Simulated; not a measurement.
## The substitutional impurity B_C in SiC (F-43m) at charge −1

One charge state (−1) of a substitutional impurity in SiC (F-43m), run in a cell of 54 host atoms with 1 C taken out and 1 B put in.

Method: plane-wave PAW DFT, r2SCAN, HSE06 and PBE0; relaxation and single points of a defect supercell at fixed charge in a uniform background.

Report form: the programs' logs are mostly left out.

In doubt: a hybrid run on one k-point (step 3), which bears on gaps, levels and energies.

**1. Starting point**

The cell holds 54 atoms: 27 Si, 26 C and 1 B. Its edges and angles: a = 9.242 Å, b = 9.242 Å, c = 9.242 Å, α = 60.0°, β = 60.0°, γ = 60.0°. It derives from SiC (space group F-43m). Nearest the centre at fractional (0.417, 0.417, 0.417): B28 at 0.00 Å, Si29 at 1.89 Å, Si33 at 1.89 Å, Si45 at 1.89 Å, Si27 at 1.89 Å, C46 at 3.08 Å, C34 at 3.08 Å, C16 at 3.08 Å. The cell carries charge −1.

Structure file:

```xyz
54
Lattice="0.0000 6.5349 6.5349 6.5349 0.0000 6.5349 6.5349 6.5349 0.0000" Properties=species:S:1:pos:R:3 pbc="T T T"
Si    0.0000    0.0000    0.0000
C     1.0891    1.0891    1.0891
Si    2.1783    2.1783    0.0000
C     3.2674    3.2674    1.0891
Si    4.3566    4.3566    0.0000
C     5.4457    5.4457    1.0891
Si    2.1783    0.0000    2.1783
C     3.2674    1.0891    3.2674
Si    4.3566    2.1783    2.1783
C     5.4457    3.2674    3.2674
Si    6.5349    4.3566    2.1783
C     7.6240    5.4457    3.2674
Si    4.3566    0.0000    4.3566
C     5.4457    1.0891    5.4457
Si    6.5349    2.1783    4.3566
C     7.6240    3.2674    5.4457
Si    8.7132    4.3566    4.3566
C     9.8023    5.4457    5.4457
Si    0.0000    2.1783    2.1783
C     1.0891    3.2674    3.2674
Si    2.1783    4.3566    2.1783
C     3.2674    5.4457    3.2674
Si    4.3566    6.5349    2.1783
C     5.4457    7.6240    3.2674
Si    2.1783    2.1783    4.3566
C     3.2674    3.2674    5.4457
Si    4.3566    4.3566    4.3566
B     5.4457    5.4457    5.4457
Si    6.5349    6.5349    4.3566
C     7.6240    7.6240    5.4457
Si    4.3566    2.1783    6.5349
C     5.4457    3.2674    7.6240
Si    6.5349    4.3566    6.5349
C     7.6240    5.4457    7.6240
Si    8.7132    6.5349    6.5349
C     9.8023    7.6240    7.6240
Si    0.0000    4.3566    4.3566
C     1.0891    5.4457    5.4457
Si    2.1783    6.5349    4.3566
C     3.2674    7.6240    5.4457
Si    4.3566    8.7132    4.3566
C     5.4457    9.8023    5.4457
Si    2.1783    4.3566    6.5349
C     3.2674    5.4457    7.6240
Si    4.3566    6.5349    6.5349
C     5.4457    7.6240    7.6240
Si    6.5349    8.7132    6.5349
C     7.6240    9.8023    7.6240
Si    4.3566    4.3566    8.7132
C     5.4457    5.4457    9.8023
Si    6.5349    6.5349    8.7132
C     7.6240    7.6240    9.8023
Si    8.7132    8.7132    8.7132
C     9.8023    9.8023    9.8023
```

Screening for the image-charge correction: ε∞ = 7.06, ε0 = 10.43, computed on the host (DFPT, PBEsol, on the r2SCAN cell), and a cell off the functional's own equilibrium shifts the ionic part.

The cell's shortest repeat is 9.2 Å.

**2. Geometry, r2SCAN**

Random displacements of about 0.05 Å break the site symmetry at the start, so that the relaxation can reach a distorted minimum if there is one. Forces are taken on a 2×2×2 shifted mesh. The cell holds 1 electron more than the neutral one, with a uniform background that keeps it neutral on the whole.

The input, qm1.relax/input.yaml:

```yaml
crystal:
  lattice:
    - [0.0, 2.17829624, 2.17829624]
    - [2.17829624, 0.0, 2.17829624]
    - [2.17829624, 2.17829624, 0.0]
  atoms:
    - { symbol: Si, position: [0.0, 0.0, 0.0] }
    - { symbol: C, position: [0.25, 0.25, 0.25] }
  supercell: [3, 3, 3]
  defects: [{ substitution: { at: 27, symbol: B } }]
total_charge: -1
basis:
  ecutwfc: 500
  xc_grid: 2
hamiltonian:
  xc: r2scan
  pseudopotentials: { kind: paw, paw: { folder: soft_1 } }
kpoints:
  mp_grid: { grid: [2, 2, 2], shift: [0.5, 0.5, 0.5] }
scf:
  occupations: { method: fixed }
  max_iter: 100
output:
  forces: true
  charged_corrections:
    epsilon: 7.06
    static_epsilon: 10.43
    defect_position: [0.416667, 0.416667, 0.416667]
relax:
  f_tol: 0.02
  max_steps: 60
  random_displacement: { amplitude: 0.05, seed: 8433 }
checkpoint:
  write: "../qm1.relax.run"
  compress: false
  write_wavefunctions: true
  write_every: 100000
```

The run is started by

```console
$ dft run input.yaml --threads 8 --pin off --max-ram 18841MiB --backend cpu --events-out ev --progress --plain --runs-dir out
```

Run time: 55 s. Hardware: 8 threads of Arm Neoverse V2, shared host; peak memory 2.8 GiB.

The steps of the relaxation:

```csv
step,energy less that of the first step (eV),largest force component (eV/Å)
1,0.0000,2.0544
2,-1.3813,1.1961
3,-1.8220,0.0246
4,-1.8220,0.0247
5,-1.8221,0.0059
```

The atoms that moved most (Å, from the sites as typed, ahead of the random displacement):

```csv
atom,dx,dy,dz,length
C40,-0.015,0.015,0.004,0.021
C24,0.003,0.015,-0.015,0.021
C12,0.015,0.003,-0.015,0.021
C44,-0.015,0.003,0.015,0.021
C32,0.003,-0.015,0.015,0.021
C16,0.015,-0.015,0.003,0.021
C46,-0.003,0.015,0.015,0.021
C30,0.015,0.015,-0.003,0.021
```

The largest force component ends at 0.0059 eV/Å, within the tolerance of 0.02 eV/Å. The energy fell by 1.82 eV, counted from the randomly displaced start.

Neighbours of B28 at the end:

```csv
atom,distance (Å)
Si45,1.898
Si29,1.898
Si33,1.898
Si27,1.898
C46,3.100
C30,3.100
C34,3.100
C40,3.101
C44,3.101
C24,3.101
C32,3.101
C12,3.101
C16,3.102
C22,3.102
C26,3.102
C10,3.102
```

**3. Relaxing the atoms, HSE06**

A change of functional changes the forces, most of all where a carrier localises, so the structure is relaxed again under HSE06.

The sampling is now one point at (¼, ¼, ¼).

The input, qm1.hrelax/input.yaml:

```yaml
crystal:
  checkpoint: "../qm1.relax.run"
  host: checkpoint
total_charge: -1
basis:
  ecutwfc: 420
  xc_grid: 2
hamiltonian:
  xc: hse06
  pseudopotentials: { kind: paw, paw: { folder: soft_1 } }
kpoints:
  mp_grid: { grid: [1, 1, 1], shift: [0.25, 0.25, 0.25] }
scf:
  occupations: { method: fixed }
  max_iter: 100
output:
  forces: true
  charged_corrections:
    epsilon: 7.06
    static_epsilon: 10.43
    defect_position: [0.416667, 0.416667, 0.416667]
relax:
  f_tol: 0.03
  max_steps: 40
  escape_saddle: false
checkpoint:
  write: "../qm1.hrelax.run"
  compress: false
  write_wavefunctions: true
  write_every: 100000
```

Elapsed: 70 s, on 8 threads; peak memory 1.2 GiB; 8.4 min of CPU time.

Step by step:

```csv
step,energy less that of the first step (eV),largest force component (eV/Å)
1,0.0000,0.1088
2,-0.0058,0.0571
3,-0.0091,0.0127
```

The largest force component ends at 0.0127 eV/Å, within the tolerance of 0.03 eV/Å. The energy fell by 0.01 eV.

Neighbours of B28 at the end:

```csv
atom,distance (Å)
Si33,1.898
Si29,1.898
Si45,1.898
Si27,1.904
C34,3.097
C30,3.097
C46,3.097
C32,3.103
C16,3.103
C44,3.103
C12,3.103
C24,3.103
C40,3.103
C26,3.105
C10,3.105
C22,3.105
```

**4. Single point on the relaxed structure**

Defect states can disperse in a cell of this size, so the energy is taken again at a 2×2×2 shifted mesh, on the relaxed structure. This run also reports how far each state near the gap is spread.

The sampling is now a 2×2×2 shifted mesh.

The input, qm1.hyb/input.yaml:

```yaml
crystal:
  checkpoint: "../qm1.hrelax.run"
  host: checkpoint
total_charge: -1
basis:
  ecutwfc: 420
  xc_grid: 2
hamiltonian:
  xc: hse06
  pseudopotentials: { kind: paw, paw: { folder: soft_1 } }
kpoints:
  mp_grid: { grid: [2, 2, 2], shift: [0.5, 0.5, 0.5] }
scf:
  occupations: { method: fermi_dirac, width: 0.01 }
  max_iter: 100
output:
  forces: true
  charged_corrections:
    epsilon: 7.06
    static_epsilon: 10.43
    defect_position: [0.416667, 0.416667, 0.416667]
  eigenvalues: true
  eigenstates: { localisation: true }
  populations: true
checkpoint:
  read: "../qm1.hrelax.run"
  write: "../qm1.hyb.run"
  compress: false
  write_wavefunctions: false
  write_every: 100000
```

Run time: 71 s. Hardware: 8 threads; peak memory 4.5 GiB.

Under HSE06 at a 2×2×2 shifted mesh the largest force component on this structure is 0.09 eV/Å.

States next to the filling edge at the first k-point, on the run's own zero (eigenstates.tsv). The participation number counts the atoms that a state is spread over, of 54; bands count from 0.

```csv
spin,band,energy (eV),occupation,participation,largest share on,share
both,102,8.063,2.00,33.6,C54,0.06
both,103,8.440,2.00,32.7,C14,0.05
both,104,8.440,2.00,32.7,C38,0.05
both,105,8.791,2.00,9.8,B28,0.25
both,106,9.246,2.00,11.5,B28,0.22
both,107,9.246,2.00,11.5,B28,0.22
both,108,12.240,0.00,49.8,Si53,0.03
both,109,12.240,0.00,49.8,Si53,0.03
both,110,12.280,0.00,49.3,Si1,0.03
both,111,13.016,0.00,51.3,Si11,0.03
both,112,13.016,0.00,51.3,Si23,0.03
```

Under HSE06 at the first k-point of a 2×2×2 shifted mesh, the highest filled state is spread over 12 of 54 atoms, and the lowest empty one, 2.99 eV above it, is spread over 50 of 54 atoms.

Löwdin populations of the atoms near the centre, and their excess over far atoms of the same element, which can also hold differences between inequivalent host sites (the log counts sites from 0):

```csv
atom,distance from the centre (Å),electrons,excess
B28,0.01,4.117,-
Si27,1.90,3.064,0.089
Si29,1.90,3.064,0.089
Si45,1.90,3.064,0.089
Si33,1.90,3.064,0.089
C22,3.10,4.965,0.001
C10,3.10,4.965,0.001
C26,3.10,4.965,0.001
```

**5. Single point, PBE0**

PBE0 on the same structure is run to see how far the result rests on the functional.

qm1.hyb2/input.yaml, as its differences from qm1.hyb/input.yaml of step 4:

```diff
@@ -8,3 +8,3 @@
 hamiltonian:
-  xc: hse06
+  xc: pbe0
   pseudopotentials: { kind: paw, paw: { folder: soft_1 } }
@@ -22,7 +22,5 @@
   eigenvalues: true
-  eigenstates: { localisation: true }
-  populations: true
 checkpoint:
   read: "../qm1.hrelax.run"
-  write: "../qm1.hyb.run"
+  write: "../qm1.hyb2.run"
   compress: false
```

Wall time 74 s (8 threads); peak memory 4.5 GiB.

Under PBE0 at a 2×2×2 shifted mesh the largest force component on this structure is 0.09 eV/Å. Filled and empty levels lie 3.08 eV apart.

**6. What came out**

| Quantity | Value |
| --- | --- |
| charge | −1 |
| total moment | none, the run has no spin polarisation |
| energy gained in the first finished relaxation of this state as set up | 1.82 eV, from the randomly displaced start |
| largest displacement from the ideal sites (HSE06) | 0.02 Å, counted against the far atoms |
| neighbours of B28 (HSE06) | Si 1.90, Si 1.90, Si 1.90, Si 1.90, C 3.10, C 3.10, C 3.10, C 3.10, C 3.10, C 3.10, C 3.10, C 3.10, C 3.10, C 3.10 Å |
| move of B28 off its site | 0.01 Å |
| highest filled state at the first k-point | spread over 12 of 54 atoms |
| lowest empty state at the first k-point | 2.99 eV above it, spread over 50 of 54 atoms |

What this shows: At charge −1 the cell relaxes by 1.82 eV from its start (a figure that depends in part on that start) in its first finished relaxation; after the last one (HSE06) atoms stand up to 0.02 Å from the ideal sites; at the first k-point the highest filled state is spread over 12 of 54 atoms and the lowest empty one lies 2.99 eV above it. The energy fell by 1.822 eV from the randomly displaced start; against the sites as typed, C40 ends farthest off, by 0.02 Å. Under HSE06, from the first step to the last the energy fell by 0.009 eV, and the largest move was 0.008 Å (B28). What this leaves open: the structures are those of HSE06.

[Logs are printed without paths, hosts, clocks, repeated set-up lines and the standing remarks that a program may print on its own settings, such as how far it seeks lower states.]

[Hosts, paths, dates, database ids (printed as entryN), source tags and the programs' standing remarks are cut or masked in the printed files.]

[A defect's name tells the site on which it was built; relaxed atoms can leave that site.]

[For some hosts the program warned that the k-mesh of the response run may be too coarse for force constants and the static dielectric constant; such warnings are not shown here.]
